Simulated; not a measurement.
**Band gap of PtSe2/PtSe2 (1T bilayer) from density functionals to GW**

What gap does each level of theory give for PtSe2/PtSe2 (1T bilayer), and in what time?

Main program and level: unnamed code; density functionals, hybrids and G0W0, plane waves, PAW.

**1. The structure**

The cell holds 6 atoms: 2 Pt and 4 Se. Cell: a = 3.710 Å, b = 3.710 Å, c = 40.900 Å, α = 90.0°, β = 90.0°, γ = 120.0°. It derives from Pt1Se2. Regions: layer 1 (PtSe2), 3 atoms (1 Pt and 2 Se); layer 2 (PtSe2), 3 atoms (1 Pt and 2 Se). Vacuum lies along c.

The structure was relaxed with PBE-D3(BJ). At the settings of the band run the largest force is still 0.09 eV/Å. The runs that relaxed it are not among those shown. Spin-orbit coupling is left out unless a step names it. The Coulomb interaction is cut off across the vacuum.

The logs state that the PAW files were generated under PBE.

**2. PBE on the 6×6×1 mesh**

Levels along a band path and on the mesh show where this functional puts the band edges.

This step: DFT, PBE, plane waves, PAW; PAW set soft_1.

Input file input.yaml:

```yaml
crystal:
  lattice:
    - [3.7100968626, 0.0, 0.0]
    - [-1.8550484313, 3.2130381335, 0.0]
    - [0.0, 0.0, 40.9]
  atoms:
    - { symbol: Pt, position: [0.0, 0.0, 0.4244018196] }
    - { symbol: Se, position: [0.3333333333, 0.6666666667, 0.4566401217] }
    - { symbol: Se, position: [0.6666666667, 0.3333333333, 0.3920649557] }
    - { symbol: Pt, position: [0.6666666667, 0.3333333333, 0.5755981804] }
    - { symbol: Se, position: [0.0, 0.0, 0.6079350443] }
    - { symbol: Se, position: [0.3333333333, 0.6666666667, 0.5433598783] }
  periodic: [true, true, false]
kpoints:
  mp_grid: { grid: [6, 6, 1] }
  band_path:
    path:
      - [0, 0, 0]
      - [0.5, 0, 0]
      - [0.3333333333333, 0.3333333333333, 0]
      - [0, 0, 0]
    npoints: 10
hamiltonian:
  xc: pbe
  pseudopotentials: { kind: paw, paw: { folder: soft_1 } }
scf:
  occupations: { method: fermi_dirac, width: 0.02 }
  n_extra_bands: 6
output:
  eigenvalues: true
  forces: true
  stress: true
  write_density: true
  write_potential: true
  elf: true
  volumetric_format: npy
```

Started as:

```bash
dft run input.yaml --threads 3 --pin off --max-ram 92160MiB --backend cuda --events-out ev --progress --plain --runs-dir out --devices 1 --max-vram 13GiB
```

Numbers of over 12 decimals in the logs are rounded to 6 here.

The log of the run:

```text
scf.n_extra_bands = 6 over 50 filled bands (N_el = 100.0): the run solves 56 bands
GPUs: using 1 of 1 available (devices: 1).
Engine: dft, x86_64-unknown-linux-gnu
Pseudopotentials: kind: paw
Pseudopotential: Pt, paw, valence charge 18, recommended cutoff 420 eV (normal), soft_1/Pt.paw
Pseudopotential: Se, paw, valence charge 16, recommended cutoff 420 eV (normal), soft_1/Se.paw
Functional definition: PBE
  parameter kappa = 0.804
  parameter beta = 0.066725
  exchange = pbe_x(kappa = kappa, mu = beta*pi^2/3)
  correlation = pbe_c(beta = beta)
device memory: the entry about to start is reckoned to put 6.0 GiB on a device that reports 68.7 GiB free (of which the cap on the GPU budget leaves the run 13.0 GiB)
GPU FFT provider: cuFFT
GPU libraries: cuBLAS 13.8.2, cuFFT 12.4.0, cuSOLVER 12.3.4
Crystal: 6 atoms, lattice volume = 487.556 Å³
Basis set: ecut = 420 eV, 9557 PW (Γ), exchange–correlation on 50×50×576 points (8 copies of the dense FFT grid, shifted against one another)
Bands: 56, of which v1, the nominal top of the filled ones, is band 50 counted from 1 (49 counted from 0)
Symmetry: 12 space group operations
Space group: P-3m1 (ITA 164), of the structure as read, at distance tolerance 7.9e-5 Å
k-points: 7 of 36
Non-local potential: Pt, projectors of the file, l = 0: 3, l = 1: 2, l = 2: 2, l = 3: 1
Non-local potential: Se, projectors of the file, l = 0: 2, l = 1: 2, l = 2: 3, l = 3: 1
PAW form: soft (Blöchl's): semilocal exchange-correlation on the pseudo side does not see the compensation charge
PAW one-centre angular grid: Pt, 590 points (default); XC on 64 Gauss nodes
PAW one-centre angular grid: Se, 590 points (default); XC on 64 Gauss nodes
Initial density: superposition of atomic densities (neutral atoms: chi_scale 0, normalization atom)
Initial wavefunctions: pseudopotential atomic-orbital guess
GPU buffer pool allocated for 180000 grid points (all kernels)
GPU transforms: local potential and band sums: pruned to the plane-wave sphere, on 25×25×288
Functional: x = pbe(κ = 0.804, μ = 0.219515), c = pbe(β = 0.066725)
SCF iter   1: F=—  HF=-46929.692144 eV  |F-HF|=—  |Δ(HF+E_count)|=         —  Δρ=4.07e-2  dr2=8.87e0  ethr=3.10e-3  ⟨swp⟩=12.1  Hψ=1965  notcnv=0
preconditioner: auto → Resta (q_TF=auto, 2.095 Å⁻¹)  ε∞=2.9  [insulator: Δε(μ)=1.467 eV  Ē_g=7.993 eV  σ=0.020 eV  W_gap=1.00  n_scr=80 (ndim 8)  ℏωp=11.2 eV  f_vac=0.701  D(μ)=0.00/eV (n_scr^D=0)  ε∞_Penn≈2.9  vacuum switching on, ρ_ref=4.6e-3 e/Å³]
SCF iter   2: F=—  HF=-46928.747959 eV  |F-HF|=—  |Δ(HF+E_count)|=   9.44e-1  Δρ=1.99e-2  dr2=3.57e0  ethr=3.10e-3  ⟨swp⟩=4.0  Hψ=1015  notcnv=0  defer=14
SCF iter   3: F=—  HF=-46928.114828 eV  |F-HF|=—  |Δ(HF+E_count)|=   6.33e-1  Δρ=9.04e-3  dr2=1.77e-1  ethr=3.10e-3  ⟨swp⟩=3.1  Hψ=718  notcnv=0  defer=11
SCF iter   4: F=—  HF=-46928.089630 eV  |F-HF|=—  |Δ(HF+E_count)|=   2.52e-2  Δρ=1.74e-3  dr2=1.17e-1  ethr=1.77e-4  ⟨swp⟩=3.9  Hψ=760  notcnv=0  defer=11
SCF iter   5: F=—  HF=-46928.081781 eV  |F-HF|=—  |Δ(HF+E_count)|=   7.85e-3  Δρ=7.87e-4  dr2=1.87e-2  ethr=1.17e-4  ⟨swp⟩=3.9  Hψ=603  notcnv=0  defer=11
SCF iter   6: F=—  HF=-46928.080777 eV  |F-HF|=—  |Δ(HF+E_count)|=   1.00e-3  Δρ=3.06e-4  dr2=5.46e-4  ethr=1.87e-5  ⟨swp⟩=3.1  Hψ=623  notcnv=0  defer=11
SCF iter   7: F=—  HF=-46928.080772 eV  |F-HF|=—  |Δ(HF+E_count)|=   5.65e-6  Δρ=1.04e-4  dr2=3.77e-4  ethr=5.46e-7  ⟨swp⟩=3.7  Hψ=760  notcnv=0  defer=12
SCF iter   8: F=—  HF=-46928.080915 eV  |F-HF|=—  |Δ(HF+E_count)|=   1.43e-4  Δρ=3.59e-5  dr2=3.74e-5  ethr=3.77e-7  ⟨swp⟩=2.6  Hψ=534  notcnv=0  defer=12
SCF iter   9: F=—  HF=-46928.081286 eV  |F-HF|=—  |Δ(HF+E_count)|=   3.71e-4  Δρ=9.37e-6  dr2=1.09e-6  ethr=3.74e-8  ⟨swp⟩=2.7  Hψ=556  notcnv=0  defer=12
SCF iter  10: F=—  HF=-46928.081286 eV  |F-HF|=—  |Δ(HF+E_count)|=   1.83e-7  Δρ=2.54e-6  dr2=2.19e-7  ethr=1.09e-9  ⟨swp⟩=3.4  Hψ=844  notcnv=0  defer=12
SCF iter  11: F=-46928.081286 eV  HF=-46928.081286 eV  |F-HF|=3.99e-9  |Δ(HF+E_count)|=   4.18e-8  Δρ=9.18e-7  dr2=1.32e-8  ethr=1.00e-10  ⟨swp⟩=25.4  Hψ=3966  notcnv=0
SCF 1 converged in 11 iterations: F = -46928.081286 eV  dr2 = 1.32e-8
[...]
device memory: the entry about to start is reckoned to put 4.3 GiB on a device that reports 47.4 GiB free (of which the cap on the GPU budget leaves the run 13.0 GiB)
NSCF: frozen V_eff on 31 k-points
SCF converged after 11 iterations
Free energy (F): -46928.081286 eV
Harris-Foulkes:  -46928.081286 eV  (|F-HF|=3.99e-9)
Internal energy: -46928.081286 eV  (E = F + TS)
E sigma→0 (E₀):  -46928.081286 eV
Fermi energy:    -4.735013 eV
--- Per-component energies (eV) ---
  E_band       = -3696.296565
  E_kinetic    = 1633.508211
  E_local      = -504994.099194  (includes V_loc(G=0)·N_el)
  E_nonlocal   = -1008.936011
  E_hartree    = 251483.414405
  E_xc         = -804.567080
  E_vxc        = -903.575836  (∫ρ·V_xc dr)
  E_paw        = -27488.907228  (= ΣΔE_a)
  E_vpaw       = -1389.986215  (= ΣTr[D̂ρ^β])
  E_aug_tail   = 0.000773  (compensation charges beyond the density's cutoff)
  E_ewald      = 234251.504839
  E_smearing   = -0.000000  (= −TS)
  E_closure    = -0.000000  (closes the sum)
  Σ components = -46928.081286   (vs F -46928.081286, Δ=0.00e0)
--- Forces (eV/Å), atoms counted from 1 ---
  atom   1  Pt    -0.00000000    -0.00000000    -0.06279539
  atom   2  Se    -0.00000000    -0.00000000    -0.01832503
  atom   3  Se    -0.00000000     0.00000000    -0.09025635
  atom   4  Pt     0.00000000     0.00000000     0.06279539
  atom   5  Se     0.00000000    -0.00000000     0.09025635
  atom   6  Se     0.00000000     0.00000000     0.01832503
  max |Σ_I F_I| component: 2.31e-18 eV/Å
--- 2D stress c σ (N/m, compression-positive) ---
        2.866284       0.000000       0.000000
        0.000000       2.866284       0.000000
        0.000000       0.000000       0.000000
  P = ½ c Tr σ = 2.8663 N/m
--- Band table (eV; the first three rows and the last of 7) ---
  k-point 0: bands = [... 46 lower, -5.7246, -5.7246, -5.6523, -5.6523, -2.7716, -2.7716, -2.6579, -2.6579, ... 2 higher]
  k-point 1: bands = [... 46 lower, -5.8766, -5.7882, -5.7206, -5.3324, -4.1346, -3.9059, -3.0936, -2.9770, ... 2 higher]
  k-point 2: bands = [... 46 lower, -6.5458, -6.4918, -6.4704, -6.0693, -4.0880, -3.5744, -3.1567, -3.0186, ... 2 higher]
  k-point 6: bands = [... 46 lower, -6.8707, -6.6563, -6.6563, -6.4395, -4.0799, -3.9106, -3.9106, -3.6650, ... 2 higher]
```

Elapsed: 15 s, on 1 × NVIDIA H100 80GB HBM3 (shared by 6 runs) with 3 threads of AMD EPYC 7R13 (Zen 3), shared host; peak memory 1.1 GiB.

This step gave:

```yaml
filled_bands: 50
gap: 0.8369 eV
valence_top_at: k = (0.100, 0.100, 0.000)
conduction_bottom_at: k = (0.250, 0.000, 0.000)
least_direct_gap: 1.022 eV
cell_height: 40.9 Å
thickness_between_outer_atoms: 8.829 Å
ionisation_potential_top_face: 5.304 eV
electron_affinity_top_face: 4.467 eV
```

Over mesh and path the gap is 0.837 eV, from k = (0.100, 0.100, 0.000) to k = (0.250, 0.000, 0.000). The least direct gap found is 1.022 eV, at k = (0.200, 0.000, 0.000). On the 6×6×1 mesh alone the same run gives 1.198 eV, so that mesh misses an edge of PBE: 1.198 − 0.837 = +0.361 eV.

**3. PBE+SOC on the 6×6×1 mesh**

This run has two-component orbitals with spin-orbit coupling.

This step: DFT, PBE with spin-orbit coupling, plane waves, PAW; PAW set soft_1.

input.yaml, as its differences from that of step 2:

```diff
@@ -17,13 +17,18 @@
     path:
-      - [0, 0, 0]
-      - [0.5, 0, 0]
-      - [0.3333333333333, 0.3333333333333, 0]
-      - [0, 0, 0]
-    npoints: 10
+      - [0.0, 0.0, 0.0]
+      - [0.5, 0.0, 0.0]
+      - [0.3333333333, 0.3333333333, 0.0]
+      - [0.1, 0.1, 0.0]
+      - [0.25, 0.0, 0.0]
+      - [0.2, 0.0, 0.0]
+    npoints: 1
 hamiltonian:
   xc: pbe
-  pseudopotentials: { kind: paw, paw: { folder: soft_1 } }
+  pseudopotentials: { kind: paw_fr, paw: { folder: soft_1 } }
 scf:
   occupations: { method: fermi_dirac, width: 0.02 }
-  n_extra_bands: 6
+  n_extra_bands: 12
+magnetization:
+  noncollinear: true
+  spin_orbit: true
 output:
@@ -32,5 +37 @@
   stress: true
-  write_density: true
-  write_potential: true
-  elf: true
-  volumetric_format: npy
```

The log of the run:

```text
[...]
GPUs: using 1 of 1 available (devices: 1).
[...]
non-collinear run that drives no moment, with spin-orbit: no starting moment large enough to seed its density (crystal.atoms[].spin), no starting occupations that ask for one, no magnetisation constraint and no magnetic field, so the semilocal B_xc is pinned to zero
[...]
GPU FFT provider: cuFFT
GPU libraries: cuBLAS 13.8.2, cuFFT 12.4.0, cuSOLVER 12.3.4
Crystal: 6 atoms, lattice volume = 487.556 Å³
Basis set: ecut = 420 eV, 9557 PW (Γ), exchange–correlation on 50×50×576 points (8 copies of the dense FFT grid, shifted against one another)
Bands: 112, of which v1, the nominal top of the filled ones, is band 100 counted from 1 (99 counted from 0)
Symmetry: 12 space group operations + 12 with time reversal
[...]
k-points: 7 of 36
[...]
atom   2  Se     0.00000000    -0.00000000    -0.00223589
  atom   3  Se    -0.00000000     0.00000000    -0.10768150
  atom   4  Pt     0.00000000     0.00000000     0.06530584
  atom   5  Se     0.00000000    -0.00000000     0.10768150
  atom   6  Se    -0.00000000     0.00000000     0.00223589
  max |Σ_I F_I| component: 5.64e-18 eV/Å
--- 2D stress c σ (N/m, compression-positive) ---
        2.930456      -0.000000       0.000000
       -0.000000       2.930456       0.000000
        0.000000       0.000000       0.000000
  P = ½ c Tr σ = 2.9305 N/m
--- Band table (eV; the first three rows and the last of 7) ---
  k-point 0: bands = [... 96 lower, -5.5255, -5.5255, -5.4498, -5.4498, -2.7963, -2.7963, -2.7507, -2.7507, ... 8 higher]
  k-point 1: bands = [... 96 lower, -5.6160, -5.6160, -5.2778, -5.2778, -4.1230, -4.1230, -3.9016, -3.9016, ... 8 higher]
  k-point 2: bands = [... 96 lower, -6.2528, -6.2528, -5.9723, -5.9723, -4.0643, -4.0643, -3.5631, -3.5631, ... 8 higher]
  k-point 6: bands = [... 96 lower, -6.5397, -6.5397, -6.3985, -6.3985, -4.0609, -4.0609, -3.9048, -3.9048, ... 8 higher]
[key lines of the parts left out:]
SCF converged after 11 iterations
Magnetization: |M| = 0.0000 μB,  M = (+0.0000, +0.0000, +0.0000) μB
Free energy (F): -46998.056330 eV
Fermi energy:    -4.701533 eV
```

Wall time 12 s (1 × NVIDIA H100 80GB HBM3 (shared by 6 runs) with 3 threads); peak memory 1.3 GiB; 19 s of CPU time.

Numbers from this step:

* gap: 0.8199 eV
* valence top at: k = (0.100, 0.100, 0.000)
* conduction bottom at: k = (0.250, 0.000, 0.000)
* least direct gap: 0.9814 eV
* cell height: 40.9 Å
* thickness between outer atoms: 8.829 Å
* ionisation potential (top face): 5.260 eV
* electron affinity (top face): 4.440 eV

Over mesh and listed points the gap is 0.820 eV, from k = (0.100, 0.100, 0.000) to k = (0.250, 0.000, 0.000). The least direct gap found is 0.981 eV, at k = (0.200, 0.000, 0.000). On the 6×6×1 mesh alone the same run gives 1.155 eV, so that mesh misses an edge of PBE+SOC: 1.155 − 0.820 = +0.335 eV. PBE+SOC against PBE: 0.820 − 0.837 = −0.017 eV, with the same mesh, set of files (read in its fully relativistic form for the spin-orbit run) and cutoff, and both edges at the same k points. The spin-orbit run sees mesh and listed points alone, so its gap is an upper bound: the coupling can move an edge off these points, and the change over the zone, its sign included where it is small, is not known.

**4. HSE06 on the 6×6×1 mesh**

HSE06 mixes in a quarter of exact exchange at short range.

This step: DFT, HSE06, plane waves, PAW; PAW set soft_1.

input.yaml, as its differences from that of step 3:

```diff
@@ -25,13 +25,8 @@
 hamiltonian:
-  xc: pbe
-  pseudopotentials: { kind: paw_fr, paw: { folder: soft_1 } }
+  xc: hse06
+  pseudopotentials: { kind: paw, paw: { folder: soft_1 } }
 scf:
-  occupations: { method: fermi_dirac, width: 0.02 }
-  n_extra_bands: 12
-magnetization:
-  noncollinear: true
-  spin_orbit: true
+  occupations: { method: fixed }
+  n_extra_bands: 6
 output:
   eigenvalues: true
-  forces: true
-  stress: true
```

The log of the run:

```text
[...]
GPUs: using 1 of 1 available (devices: 1).
[...]
davidson cushion auto → on  (no smearing: the cushion is to keep the highest requested band from converging to the state above it; pin scf.eigensolver.cushion to override)
[...]
GPU FFT provider: cuFFT
GPU libraries: cuBLAS 13.8.2, cuFFT 12.4.0, cuSOLVER 12.3.4
Crystal: 6 atoms, lattice volume = 487.556 Å³
Basis set: ecut = 420 eV, 9557 PW (Γ)
[...]
k-point 0: bands = [... 46 lower, -6.1850, -6.1850, -6.1072, -6.1072, -2.5874, -2.5874, -2.4632, -2.4632, ... 2 higher]
  k-point 1: bands = [... 46 lower, -6.5304, -6.3461, -6.2722, -5.8075, -4.0520, -3.7947, -2.9026, -2.7747, ... 2 higher]
  k-point 2: bands = [... 46 lower, -7.2584, -7.1966, -7.1404, -6.6915, -3.9669, -3.4328, -2.9544, -2.8013, ... 2 higher]
  k-point 6: bands = [... 46 lower, -7.8742, -7.6084, -7.6084, -7.3238, -3.9198, -3.7481, -3.7481, -3.4881, ... 2 higher]
  the weakly bound empty levels are not read free of the cell's end (exact_exchange)
[key lines of the parts left out:]
Free energy (F): -46938.382639 eV
Fermi energy:    -5.807471 eV
```

Elapsed: 57 s, on 1 × NVIDIA H100 80GB HBM3 (shared by 6 runs) with 3 threads; peak memory 2.1 GiB; 1.7 min of CPU time.

This step gave:

```
gap                             : 1.402 eV
valence top at                  : k = (0.100, 0.100, 0.000)
conduction bottom at            : k = (0.250, 0.000, 0.000)
least direct gap                : 1.579 eV
ionisation potential (top face) : 5.783 eV
electron affinity (top face)    : 4.380 eV
exact-exchange fraction         : 0.25
```

Over mesh and listed points the gap is 1.402 eV, from k = (0.100, 0.100, 0.000) to k = (0.250, 0.000, 0.000). The least direct gap found is 1.579 eV, at k = (0.200, 0.000, 0.000). On the 6×6×1 mesh alone the same run gives 1.756 eV, so that mesh misses an edge of HSE06: 1.756 − 1.402 = +0.354 eV. HSE06 against PBE: 1.402 − 0.837 = +0.565 eV, with the same mesh, files and cutoff, and both edges at the same k points.

(Part 1 of 2 ends here.)

[Paths, hosts, dates, memory and timing lines, banners, echoed tables and standing remarks are left out of the program output.]

[Logs are printed without paths, hosts, clocks, repeated set-up lines and the standing remarks that a program may print on its own settings, such as how far it seeks lower states.]

[Runs of the session that timed out or met a known fault of the program may be left out.]

[Cells called generated may have been cut or substituted from an entry of the Crystallography Open Database or the Materials Project.]

[Hosts, paths, dates, database ids (printed as entryN), source tags and the programs' standing remarks are cut or masked in the printed files.]
